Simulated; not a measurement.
## k-point convergence of GW for ZrS2 (1T monolayer)

How dense a mesh does GW need for ZrS2 (1T monolayer), and how does the time grow?

Calculated with an electronic-structure code; G0W0 on LDA, plane waves, PAW.

Most raw output is cut from this account.

## 1. The starting structure

The cell holds 3 atoms: 1 Zr and 2 S. Its edges and angles: a = 3.611 Å, b = 3.611 Å, c = 28.900 Å, α = 90.0°, β = 90.0°, γ = 120.0°. Vacuum lies along c.

As a file:

```cif
data_structure
_symmetry_space_group_name_H-M 'P 1'
_symmetry_Int_Tables_number 1
_cell_length_a 3.6110
_cell_length_b 3.6110
_cell_length_c 28.9000
_cell_angle_alpha 90.000
_cell_angle_beta 90.000
_cell_angle_gamma 120.000
_cell_volume 326.35
loop_
_atom_site_label
_atom_site_type_symbol
_atom_site_fract_x
_atom_site_fract_y
_atom_site_fract_z
_atom_site_occupancy
Zr1 Zr 0.00000 0.00000 0.50000 1
S2 S 0.33333 0.66667 0.54972 1
S3 S 0.66667 0.33333 0.45028 1
```

The structure was relaxed with LDA. The runs that relaxed it are not among those shown. The default PAW set here is soft_2. Its files were made with PBE. The Coulomb interaction is cut off across the vacuum.

## 2. The 3×3×1 mesh

Now the one-shot GW correction: screening in the RPA, then the self-energy of the levels asked for.

input.yaml

```yaml
crystal:
  lattice:
    - [3.6110148621, 0.0, 0.0]
    - [-1.8055074311, 3.127230604, 0.0]
    - [0.0, 0.0, 28.9]
  atoms:
    - { symbol: Zr, position: [0.0, 0.0, 0.5] }
    - { symbol: S, position: [0.3333333333, 0.6666666667, 0.5497185751] }
    - { symbol: S, position: [0.6666666667, 0.3333333333, 0.4502814249] }
  periodic: [true, true, false]
kpoints:
  mp_grid: { grid: [3, 3, 1] }
hamiltonian:
  xc: lda
scf:
  occupations: { method: fixed }
gw:
  n_empty_bands: 397
  ecut_chi: 66.0
  qp_bands: [v2, c2]
  qp_kpoints: band_edges
  screening: { model: contour_deformation }
```

Launch:

```sh
> dft run input.yaml --threads 3 --pin off --max-ram 92160MiB --backend cuda --events-out ev --progress --plain --runs-dir out --devices 1 --max-vram 13GiB
```

Elapsed: 13 s, on 1 × NVIDIA H100 80GB HBM3 (shared by 6 runs) with 3 threads of AMD EPYC 7R13 (Zen 3), shared host; peak memory 1.3 GiB.

This step gave:

```yaml
bands_summed: 409
plane_waves_in_the_screening_matrix: 417
q_points_in_the_mesh: 9
g0w0_gap_on_the_mesh: 1.848 eV
k_of_the_valence_top: 0, 0, 0
k_of_the_conduction_bottom: 0, 0.3333, 0
starting_gap_on_the_mesh: 1.088 eV
z_at_the_valence_top: 0.6805
z_at_the_conduction_bottom: 0.6888
least_direct_g0w0_gap_on_the_computed_points: 2.401 eV
```

The gap on the mesh goes from 1.09 eV to 1.85 eV, a correction of +0.76 eV. Between the two edge states, bare exchange in place of the xc potential would open the gap by 7.58 eV, and correlation takes back 6.82 eV.

## 3. The 6×6×1 mesh

Only the mesh changes. It samples the long-range screening, which converges on its own terms.

Changes to input.yaml since step 2:

```diff
@@ -11,3 +11,3 @@
 kpoints:
-  mp_grid: { grid: [3, 3, 1] }
+  mp_grid: { grid: [6, 6, 1] }
 hamiltonian:
```

Run time: 21 s. Hardware: 1 × NVIDIA H100 80GB HBM3 (shared by 6 runs) with 3 threads; peak memory 1.7 GiB; 22 s of CPU time.

Numbers from this step:

* bands summed: 409
* plane waves in the screening matrix: 417
* q-points in the mesh: 36
* G0W0 gap on the mesh: 2.079 eV
* k of the valence top: 0, 0, 0
* k of the conduction bottom: 0, -0.5, 0
* starting gap on the mesh: 0.9784 eV
* Z at the valence top: 0.7077
* Z at the conduction bottom: 0.7136
* least direct G0W0 gap on the computed points: 2.808 eV

Against the run with 3×3×1 mesh, 397 empty bands, screening to 66 eV, the gap moves by +0.23 eV, while the start moved by −0.11 eV. A band edge is found at another k point on this mesh.

## 4. The 12×12×1 mesh

Changes to input.yaml since step 3:

```diff
@@ -11,3 +11,3 @@
 kpoints:
-  mp_grid: { grid: [6, 6, 1] }
+  mp_grid: { grid: [12, 12, 1] }
 hamiltonian:
```

The job ended after 69 s (1 × NVIDIA H100 80GB HBM3 (shared by 6 runs) with 3 threads; peak memory 2.6 GiB; 1.9 min of CPU time).

This step gave:

| Property | Result |
| --- | --- |
| bands summed | 409 |
| plane waves in the screening matrix | 417 |
| G0W0 gap on the mesh | 2.182 eV |
| k of the valence top | 0, 0, 0 |
| k of the conduction bottom | 0, -0.5, 0 |
| starting gap on the mesh | 0.9874 eV |
| least direct G0W0 gap on the computed points | 2.906 eV |

Against the run with 6×6×1 mesh, 397 empty bands, screening to 66 eV, the gap moves by +0.10 eV.

## 5. The meshes together

Times are wall times on 1 × NVIDIA H100 80GB HBM3 (shared by 6 runs) with 3 threads of AMD EPYC 7R13 (Zen 3), shared host, good to a factor of about two.

```
   mesh  points  irreducible  start (eV)  G0W0 (eV)  shift (eV)  mean of 1 + 4πα/V (set by the cell height)  time
  3×3×1       9            3       1.088      1.848      +0.759                                        4.48  13 s
  6×6×1      36            7       0.978      2.079      +1.101                                        2.91  21 s
12×12×1     144           19       0.987      2.182      +1.195                                        2.52  69 s
```

## 6. Outcome

```yaml
3x3x1: 1.848 eV (shift +0.759)
6x6x1: 2.079 eV (shift +1.101)
12x12x1: 2.182 eV (shift +1.195)
settings: LDA start, 397 empty bands, 66 eV
```

In words: The shift is +0.76 eV on 3×3×1 and +1.19 eV on 12×12×1; the last step moves it by +0.093 eV. The mean of 1 + 4πα/V (set by the cell height) ranges from 2.52 to 4.48 and ends at 2.52; the coarsest mesh overstates it. The starting gap changes too, by 0.11 eV, since the meshes hold different points and converge the density differently. From 9 to 144 points the time grows 5.3-fold. Bands and cutoff are modest here, so the values stand off the basis limit. The many-body steps are scalar-relativistic: spin-orbit coupling is not in them.

[Paths, hosts, dates, memory and timing lines, banners, echoed tables and standing remarks are left out of the program output.]

[Logs are printed without paths, hosts, clocks, repeated set-up lines and the standing remarks that a program may print on its own settings, such as how far it seeks lower states.]

[Runs of the session that timed out or met a known fault of the program may be left out.]

[Cells called generated may have been cut or substituted from an entry of the Crystallography Open Database or the Materials Project.]

[Hosts, paths, dates, database ids (printed as entryN), source tags and the programs' standing remarks are cut or masked in the printed files.]
